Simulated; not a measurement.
# VI3 monolayer in a perpendicular field

Wanted: the out-of-plane response of the VI3 monolayer. A positive field points along +c.

Method: plane-wave DFT, PBE-D3(BJ), built-in PAW.

Most raw output is cut from this account.

**1. The starting structure**

The cell holds 8 atoms: 6 I and 2 V. Cell: a = 7.232 Å, b = 7.232 Å, c = 37.598 Å, α = 90.0°, β = 90.0°, γ = 120.0°. Vacuum lies along c.

**2. Relaxing the slab**

The starting cell is a guess, so the in-plane lattice and the atoms are relaxed first, with the slab cut off from its images along the normal.

Contents of input.yaml:

```yaml
crystal:
  lattice:
    - [7.23225, 0.0, 0.0]
    - [-3.616125, 6.2633122265, 0.0]
    - [0.0, 0.0, 37.5979060012]
  atoms:
    - { symbol: I, position: [0.64, 0.0, 0.4561424245] }
    - { symbol: I, position: [0.0, 0.64, 0.4561424245] }
    - { symbol: I, position: [0.36, 0.36, 0.4561424245] }
    - { symbol: V, position: [0.3333333333, 0.6666666667, 0.5], spin: 1.0 }
    - { symbol: V, position: [0.6666666667, 0.3333333333, 0.5], spin: 1.0 }
    - { symbol: I, position: [0.36, 0.0, 0.5438575755] }
    - { symbol: I, position: [0.0, 0.36, 0.5438575755] }
    - { symbol: I, position: [0.64, 0.64, 0.5438575755] }
  periodic: [true, true, false]
magnetization:
  spin_polarized: true
kpoints:
  mp_grid: { grid: [6, 6, 1] }
hamiltonian:
  xc: pbe
  dispersion: d3bj
scf:
  occupations: { method: fermi_dirac, width: 0.05 }
  convergence: { dr2_threshold: 1.0e-09 }
relax:
  f_tol: 0.004
  max_steps: 90
  cell: {}
output:
  write_potential: true
  write_density: true
  volumetric_format: npy
```

Command:

```console
$ dft run input.yaml --threads 4 --pin off --max-ram 6144MiB --backend cpu --events-out ev --progress --plain --runs-dir out
```

The job ended after 3.4 min (4 threads of Intel Xeon Platinum 8488C (Sapphire Rapids), shared host; peak memory 4 GiB).

Relaxation path:

```csv
step,energy less that of the first step (eV),largest force component (eV/Å),volume (Å³)
1,0.0000,0.5760,1703.10
2,-0.2496,0.3845,1659.54
3,-0.3553,0.0250,1626.12
4,-0.3772,0.0410,1594.21
5,-0.3989,0.0324,1541.38
6,-0.4000,0.0135,1540.86
7,-0.4002,0.0003,1540.06
8*,-0.3964,0.0001,1540.06
```

Relaxation steps marked * repeat the geometry before them on a plane-wave basis chosen anew for their cell, so energy and pressure can jump there.

Forces are held to the 12 operations that the run works with; a distortion that breaks them can't arise in this run.

```csv
cell as run,before,after,change
a (Å),7.232,6.877,-4.9 %
b (Å),7.232,6.877,-4.9 %
```

The atoms that moved most (Å, along periodic axes as changes of fractional coordinates times the final cell, across vacuum about the mean position):

```csv
atom,dx,dy,dz,length
I7,0.029,-0.051,-0.059,0.084
I8,0.029,0.051,-0.059,0.084
I6,-0.059,0.000,-0.059,0.084
I1,0.059,0.000,0.059,0.084
I3,-0.029,-0.051,0.059,0.084
I2,-0.029,0.051,0.059,0.084
```

Final coordinates:

```cif
data_structure
_symmetry_space_group_name_H-M 'P 1'
_symmetry_Int_Tables_number 1
_cell_length_a 6.8774
_cell_length_b 6.8774
_cell_length_c 37.5979
_cell_angle_alpha 90.000
_cell_angle_beta 90.000
_cell_angle_gamma 120.000
_cell_volume 1540.06
loop_
_atom_site_label
_atom_site_type_symbol
_atom_site_fract_x
_atom_site_fract_y
_atom_site_fract_z
_atom_site_occupancy
I1 I 0.64857 0.00000 0.45772 1
I2 I 0.00000 0.64857 0.45772 1
I3 I 0.35143 0.35143 0.45772 1
V4 V 0.33333 0.66667 0.50000 1
V5 V 0.66667 0.33333 0.50000 1
I6 I 0.35143 0.00000 0.54228 1
I7 I 0.00000 0.35143 0.54228 1
I8 I 0.64857 0.64857 0.54228 1
```

Numbers from this step:

* energy at zero smearing: -50908.1952 eV
* total moment: 4.000 μB
* site moments: -0.05797, -0.05797, -0.05797, 1.958, 1.958, -0.05797, -0.05797, -0.05797 μB

Site moment by atom:

```csv
atom,site moment (μB)
I1,-0.06
I2,-0.06
I3,-0.06
V4,1.96
V5,1.96
I6,-0.06
I7,-0.06
I8,-0.06
```

The lattice constant a goes from 7.232 to 6.877 Å.

**3. Single point, field 0**

A sawtooth potential applies the field, turning back in the middle of the vacuum. With the dipole correction the typed value is the field outside the slab. The induced dipole is small, so the SCF threshold is tight.

The cell differs from the one that the last finished run ended in (c 37.598 → 21.179 Å).

Contents of input.yaml:

```yaml
crystal:
  lattice:
    - [6.8773546622, 0.0, 0.0]
    - [-3.4386773311, 5.9559638483, 0.0]
    - [0.0, 0.0, 21.1791486361]
  atoms:
    - { symbol: I, position: [0.6485681088, 0.0, 0.4249462599], spin: -0.06 }
    - { symbol: I, position: [0.0, 0.6485681088, 0.4249462599], spin: -0.06 }
    - { symbol: I, position: [0.3514318912, 0.3514318912, 0.4249462599], spin: -0.06 }
    - { symbol: V, position: [0.3333333333, 0.6666666667, 0.5], spin: 1.96 }
    - { symbol: V, position: [0.6666666667, 0.3333333333, 0.5], spin: 1.96 }
    - { symbol: I, position: [0.3514318912, 0.0, 0.5750537401], spin: -0.06 }
    - { symbol: I, position: [0.0, 0.3514318912, 0.5750537401], spin: -0.06 }
    - { symbol: I, position: [0.6485681088, 0.6485681088, 0.5750537401], spin: -0.06 }
magnetization:
  spin_polarized: true
kpoints:
  mp_grid: { grid: [6, 6, 1] }
  band_path:
    path: [[0, 0, 0], [0.5, 0, 0], [0.33333333, 0.33333333, 0], [0, 0, 0]]
    npoints: 16
hamiltonian:
  xc: pbe
  dispersion: d3bj
scf:
  occupations: { method: fermi_dirac, width: 0.02585 }
  convergence: { dr2_threshold: 1.0e-10 }
efield:
  axis: 3
  dipole_correction: true
  ramp_position: 0.97
  ramp_width: 0.06
  amplitude: 0
output:
  dos: { projected: true, e_range: [-6, 5] }
  write_potential: true
  write_density: true
  volumetric_format: npy
  elf: true
```

Run time: 70 s. Hardware: 4 threads; peak memory 4.1 GiB.

This step gave:

```yaml
energy_at_zero_smearing: -50908.2010 eV
site_moments: -0.05993, -0.05993, -0.05993, 1.964, 1.964, -0.05993, -0.05993, -0.05993 μB
dipole_along_the_normal: -3.98e-8 e·Å
gap_along_the_path: 0.0775 eV
ionisation_energy_upper_face: 5.283 eV
electron_affinity_upper_face: 5.205 eV
gap_the_smaller_of_path_and_mesh: 0.0775 eV
```

Running mean over a fixed 2.5 Å (it still follows the layers) of the planar mean; the ramp of the sawtooth is left out. Electron's electrostatic potential energy less the Fermi level against z:

```csv
z (Å),electron's electrostatic potential energy less the Fermi level (eV)
2.94,5.24
3.38,5.24
3.82,5.24
4.12,5.24
4.56,5.24
5.00,5.24
5.44,5.23
5.88,5.21
6.18,5.17
6.62,4.97
7.06,4.26
7.50,3.06
7.94,1.86
8.38,0.517
8.68,-0.354
9.12,-1.42
9.56,-1.96
10.00,-2.03
10.44,-2.21
10.74,-2.21
11.18,-2.03
11.62,-1.96
12.06,-1.42
12.50,-0.354
12.80,0.517
13.24,1.86
13.68,3.06
14.12,4.26
14.56,4.97
15.00,5.17
15.30,5.21
15.74,5.23
16.18,5.24
16.62,5.24
17.06,5.24
17.36,5.24
17.80,5.24
18.24,5.24
```

The density of states has structure finer than the step of the table below, so its rows give means over 0.2 eV, whole bins alone (the curve runs from -6 to 2.02 eV). Peaks (eV: height): total -2.55: 31.6, -1.64: 32.5, -1.23: 34.6, -0.24: 25.4, -0.05: 34.0, 0.15: 24.9, 1.69: 32.3; up -2.88: 21.6, -2.53: 22.4, -0.24: 25.4, -0.05: 34.0, 0.07: 21.9, 0.15: 24.9, 1.69: 30.2; down -3.63: 19.8, -2.55: 18.0, -2.50: 24.2, -1.23: 27.3, 1.50: 17.4, 1.72: 24.2, 1.94: 16.6.

Density of states against energy, zero at the Fermi level of the run, which the smearing sets inside the gap; means over each step; values in states/eV a cell:

```csv
energy (eV),total,up,down
-5.0,0,0,0
-4.8,2.45,2.45,0
-4.6,4.41,2.74,1.67
-4.4,3.55,0.613,2.94
-4.2,5.32,4.51,0.805
-4.0,6.69,2.13,4.56
-3.8,14.3,8.90,5.42
-3.6,12.1,3.99,8.13
-3.4,9.22,5.59,3.63
-3.2,9.77,5.29,4.48
-3.0,6.45,1.78,4.67
-2.8,9.65,8.03,1.62
-2.6,15.4,6.03,9.37
-2.4,10.4,3.90,6.49
-2.2,11.8,5.91,5.90
-2.0,11.1,4.81,6.26
-1.8,9.46,4.24,5.22
-1.6,12.4,6.17,6.27
-1.4,9.91,4.78,5.13
-1.2,13.2,5.83,7.38
-1.0,6.65,2.82,3.83
-0.8,2.24,0.893,1.35
-0.6,0.228,0.0821,0.146
-0.4,5.02,5.02,0
-0.2,10.6,10.6,0
0.0,11.4,11.4,0
0.2,5.48,5.48,0
0.4,0,0,0
0.6,0,0,0
0.8,0,0,0
1.0,0,0,0
1.2,0,0,0
1.4,3.47,0,3.47
1.6,15.9,8.85,7.10
1.8,18.7,11.3,7.42
```

Projected DOS per atom over height of the atomic layer and energy from the Fermi level. Layers: I3 V2 I3 from below.

Values in states/eV, 22 rows by 3 columns, each cell a mean:
```
0.65 6.50 0.65
0.22 3.04 0.22
0.00 0.00 0.00
0.00 0.00 0.00
0.03 0.17 0.03
0.42 4.03 0.42
0.15 2.15 0.15
0.26 0.06 0.26
1.36 0.36 1.36
1.67 0.49 1.67
1.43 0.46 1.43
1.76 0.86 1.76
1.47 1.16 1.47
1.01 0.96 1.01
1.27 0.67 1.27
1.74 0.60 1.74
1.14 0.37 1.14
0.63 0.42 0.63
0.35 0.30 0.35
0.00 0.00 0.00
0.00 0.00 0.00
0.00 0.00 0.00
```
Columns: height of the atomic layer (Å) from 9 to 12.2; rows upwards: energy from the Fermi level (eV) from -5.96 to 1.96.

Projected DOS per atom, spin up over height of the atomic layer and energy from the Fermi level. Layers: I3 V2 I3 from below.

Values in states/eV, 22 rows by 3 columns, each cell a mean:
```
0.52 2.53 0.52
0.16 0.80 0.16
0.00 0.00 0.00
0.00 0.00 0.00
0.03 0.17 0.03
0.42 4.03 0.42
0.15 2.15 0.15
0.09 0.04 0.09
0.59 0.27 0.59
0.78 0.34 0.78
0.67 0.30 0.67
0.81 0.50 0.81
0.58 0.55 0.58
0.55 0.72 0.55
0.67 0.49 0.67
0.82 0.40 0.82
0.55 0.16 0.55
0.30 0.20 0.30
0.31 0.28 0.31
0.00 0.00 0.00
0.00 0.00 0.00
0.00 0.00 0.00
```
Columns: height of the atomic layer (Å) from 9 to 12.2; rows upwards: energy from the Fermi level (eV) from -5.96 to 1.96.

Projected DOS per atom, spin down over height of the atomic layer and energy from the Fermi level. Layers: I3 V2 I3 from below.

Ten even steps from '_' (0.00 states/eV) to '@' (3.97 states/eV), each cell a mean:
```
__@@__
__++__
______
______
______
______
______
______
..__..
::__::
..__..
::__::
::..::
..__..
..__..
::__::
..__..
______
______
______
______
______
```
Columns: height of the atomic layer (Å) from 9 to 12.2; rows upwards: energy from the Fermi level (eV) from -5.96 to 1.96.

Deep bands are left out, so band numbers here count from the lowest band kept and differ from the log's. The electronic bands at the labelled points (eV, zero at the Fermi level of the run, which the smearing sets inside the gap; # counts the bands kept):

```csv
point,up #21,up #22,up #23,up #24,down #15,down #16,down #17,down #18
Γ,-0.21,-0.21,0.05,0.05,-1.23,-1.23,-0.64,-0.64
halfway,-0.14,-0.04,0.04,0.14,-1.52,-1.31,-1.23,-0.86
M,-0.17,-0.06,0.09,0.18,-1.59,-1.46,-1.28,-0.90
halfway,-0.17,-0.06,0.08,0.15,-1.50,-1.50,-1.22,-1.01
K,-0.15,-0.11,0.09,0.09,-1.49,-1.49,-1.16,-1.16
halfway,-0.11,-0.04,0.05,0.14,-1.41,-1.34,-1.24,-0.95
Γ,-0.21,-0.21,0.05,0.05,-1.23,-1.23,-0.64,-0.64
```

Spin density in the ca plane at fractional y = 0.333, with atoms of I and V within 0.2 Å of it.

Ten even steps from '0' (0.0 e/Å³) to '9' (2.1 e/Å³), each cell a mean:
```
00000000000000000000000000000000000000000000
00000000000000000000000000000000000000000000
00000000000000000000000000000000000000000000
00000000000000000000000010000000000000000000
00000000000000000000000242000000000000000000
00000000000000000000001597200000000000000000
00000000000000000000001375200000000000000000
00000000000000000000000022000000000000000000
00000000000000000000000000000000000000000000
00000000000000000000000000000000000000000000
00000000000000000000000000000000000000000000
00000000000000000000000000000000000000000000
00000000000000000000000000000000000000000000
00000000000000000000000000000000000000000000
00000000000000000000000000000000000000000000
00000000000000000000000000000000000000000000
00000000000000000000000000000000000000000000
00000000000000000000000000000000000000000000
```
Columns run along c (16.0 Å, from fractional 0.08 to 0.84 of the cell), rows up along a (6.9 Å). Atoms in or near the plane, at fractional coordinates: I at (0.42, 0.35), V at (0.50, 0.67), I at (0.58, 0.00).

Electrostatic potential energy in the ca plane at fractional y = 0.333, with atoms of I and V within 0.2 Å of it. With pseudopotentials it is smooth inside the atoms' cores, unlike the true potential.

Values in eV, 10 rows by 16 columns, each cell a mean:
```
  4   4   4   4   4   4   3   3   2  -9  -7 -10   3   4   4   4
  4   4   4   4   4   4   3   2  -3  -6 -11  -2   4   4   4   4
  4   4   4   4   4   4   3   0 -18 -18   0   3   4   4   4   4
  4   4   4   4   4   4   3  -1 -20 -19   0   3   4   4   4   4
  4   4   4   4   4   4   1  -4 -11  -9   1   3   4   4   4   4
  4   4   4   4   4   3  -8 -15  -7   1   2   3   4   4   4   4
  4   4   4   4   4   3 -11   0 -10   3   3   3   4   4   4   4
  4   4   4   4   4   3  -7 -16  -4   3   2   3   4   4   4   4
  4   4   4   4   4   4   2  -1   2  -1 -12  -3   3   4   4   4
  4   4   4   4   4   4   3   3   3  -9  -5 -11   3   4   4   4
```
Columns run along c (16.0 Å, from fractional 0.08 to 0.84 of the cell; values clipped at the 3rd and 97th percentile), rows up along a (6.9 Å). Atoms in or near the plane, at fractional coordinates: I at (0.42, 0.35), V at (0.50, 0.67), I at (0.58, 0.00).

Valence density in the ca plane at fractional y = 0.333, with atoms of I and V within 0.2 Å of it. It is the smooth field of the valence electrons, not physical close to the nuclei.

Ten steps, logarithmic in the rise over the least value, from '0' (0 e/Å³) to '9' (16 e/Å³), each cell a mean:
```
00000000000000000000000012379973200000000000
00000000000000000000000012346643100000000000
00000000000000000000011112233321100000000000
00000000000000000000111343222210000000000000
00000000000000000000113687421100000000000000
00000000000000000000014899621000000000000000
00000000000000000000114798521000000000000000
00000000000000000001112465311000000000000000
00000000000000000112222222111000000000000000
00000000000000000234543211000000000000000000
00000000000000001247874210000000000000000000
00000000000000001359985210000000000000000000
00000000000000001248974210000000000000000000
00000000000000001234543210000000000000000000
00000000000000000122322100112211000000000000
00000000000000000001111001233332100000000000
00000000000000000000000001357753100000000000
00000000000000000000000012379973200000000000
```
Columns run along c (16.0 Å, from fractional 0.08 to 0.84 of the cell), rows up along a (6.9 Å). Atoms in or near the plane, at fractional coordinates: I at (0.42, 0.35), V at (0.50, 0.67), I at (0.58, 0.00).

The gap is 0.08 eV, with the valence edge 5.28 eV and the conduction edge 5.21 eV under the upper vacuum level. Spin-orbit coupling, left out in this run, matters for the bands of elements this heavy.

**4. Atoms held, field 0.1 V/Å**

Changes to input.yaml since step 3:

```diff
@@ -32,5 +32,4 @@
   ramp_width: 0.06
-  amplitude: 0
+  amplitude: 0.1
 output:
-  dos: { projected: true, e_range: [-6, 5] }
   write_potential: true
@@ -38,2 +37 @@
   volumetric_format: npy
-  elf: true
```

It took 73 s on 4 threads; peak memory 4.1 GiB.

The dipole is 0.124 e·Å, and the gap 0.077 eV.

**5. Single point, field -0.1 V/Å**

Changes to input.yaml since step 4:

```diff
@@ -32,3 +32,3 @@
   ramp_width: 0.06
-  amplitude: 0.1
+  amplitude: -0.1
 output:
```

Elapsed: 78 s, on 4 threads; peak memory 4.1 GiB.

The dipole is -0.124 e·Å, and the gap 0.077 eV.

**6. Response, atoms held**

This step: plane-wave DFT, PBE-D3(BJ), built-in PAW; response to a field along the normal, atoms held.

The dipoles give the slope, and the difference of two potentials shows where the field is screened.

This step gave:

- equivalent conductor thickness p/(ε₀AE): 5.488 Å
- distance between the outer atoms: 3.179 Å

Dipole of the cell against applied field:

```csv
applied field (V/Å),dipole of the cell (e·Å)
-0.1000,-0.124
0.0000,0
0.1000,0.124
```

The total moment stays at 4 μB for applied field from -0.1 to 0.1 V/Å.

Local field over the applied field, running mean. From the potentials at -0.1 and 0.1 V/Å; running mean over 2.5 Å. The local field over applied field by z:

z (Å), local field over applied field and a bar:
```
     4.12      0.999 ##############################
     4.56      0.998 ##############################
     5.00      0.995 ##############################
     5.44      0.986 ##############################
     5.88      0.965 #############################
     6.32      0.920 ###########################
     6.77      0.833 #########################
     7.21      0.706 #####################
     7.65      0.556 ################
     8.09      0.397 ###########
     8.53      0.249 ######
     8.97      0.139 ###
     9.41      0.083 #
     9.85      0.063 
    10.30      0.051 
    10.88      0.051 
    11.32      0.063 
    11.77      0.083 #
    12.21      0.139 ###
    12.65      0.249 ######
    13.09      0.397 ###########
    13.53      0.556 ################
    13.97      0.706 #####################
    14.41      0.833 #########################
    14.85      0.920 ###########################
    15.30      0.965 #############################
    15.74      0.986 ##############################
    16.18      0.995 ##############################
    16.62      0.998 ##############################
    17.06      0.999 ##############################
```

Electrons, planar mean, per unit field. Induced electron density against z:

```csv
z (Å),induced electron density (e/Å³ per V/Å)
4.12,2.9e-6
4.41,5.8e-6
4.85,1.6e-5
5.15,3.2e-5
5.59,8.6e-5
5.88,1.6e-4
6.18,3.0e-4
6.62,7.1e-4
6.91,0.00121
7.21,0.00194
7.65,0.00320
7.94,0.00340
8.38,0.00178
8.68,0.00136
8.97,0.0011
9.41,2.4e-4
9.71,-2.5e-4
10.00,-0.00104
10.44,-3.5e-4
10.74,3.5e-4
11.18,0.00104
11.47,2.5e-4
11.77,-2.4e-4
12.21,-0.0011
12.50,-0.00136
12.80,-0.00178
13.24,-0.00340
13.53,-0.00320
13.97,-0.00194
14.27,-0.00121
14.56,-7.1e-4
15.00,-3.0e-4
15.30,-1.6e-4
15.59,-8.6e-5
16.03,-3.2e-5
16.33,-1.6e-5
16.77,-5.8e-6
17.06,-2.9e-6
```

By hand: between -0.1 and 0.1 V/Å the dipole changes by 0.2485 e·Å, a slope of 1.242 e·Å²/V. A perfect conductor of thickness t has p = ε₀AEt, so t = 180.95 × 1.242 / 40.961 = 5.49 Å (e/ε₀ = 180.95 V·Å, A in Å²).

The induced dipole is that of a conductor 5.49 Å thick.

**7. Outcome**

| Quantity | Value |
| --- | --- |
| gap without field | 0.0775 eV |
| ionisation energy, upper face | 5.28 eV |
| electron affinity, upper face | 5.21 eV |
| equivalent conductor thickness, atoms held | 5.49 Å |

What this shows: The induced dipole equals that of a perfect conductor 5.49 Å thick, while the outer atoms lie 3.18 Å apart; an out-of-plane ε follows only once a thickness t is chosen, by 1 − 1/ε = 5.49 Å / t. The gap stays within 0.01 eV of 0.08 eV over the fields run, up to 0.1 V/Å in size. Semilocal functionals give gaps that are too small, and excitons are not included. The magnetic order is the one reached from the typed start; other orders were not compared. Spin-orbit coupling is left out, which matters for the bands of elements this heavy.

[Logs are printed without paths, hosts, clocks, repeated set-up lines and the standing remarks that a program may print on its own settings, such as how far it seeks lower states.]

[Hosts, paths, dates, database ids (printed as entryN), source tags and the programs' standing remarks are cut or masked in the printed files.]

[Maps of the electrostatic potential energy from the program leave out the sawtooth potential of an applied field or a dipole correction, so their vacuum need not be flat; planar profiles and work functions include it.]
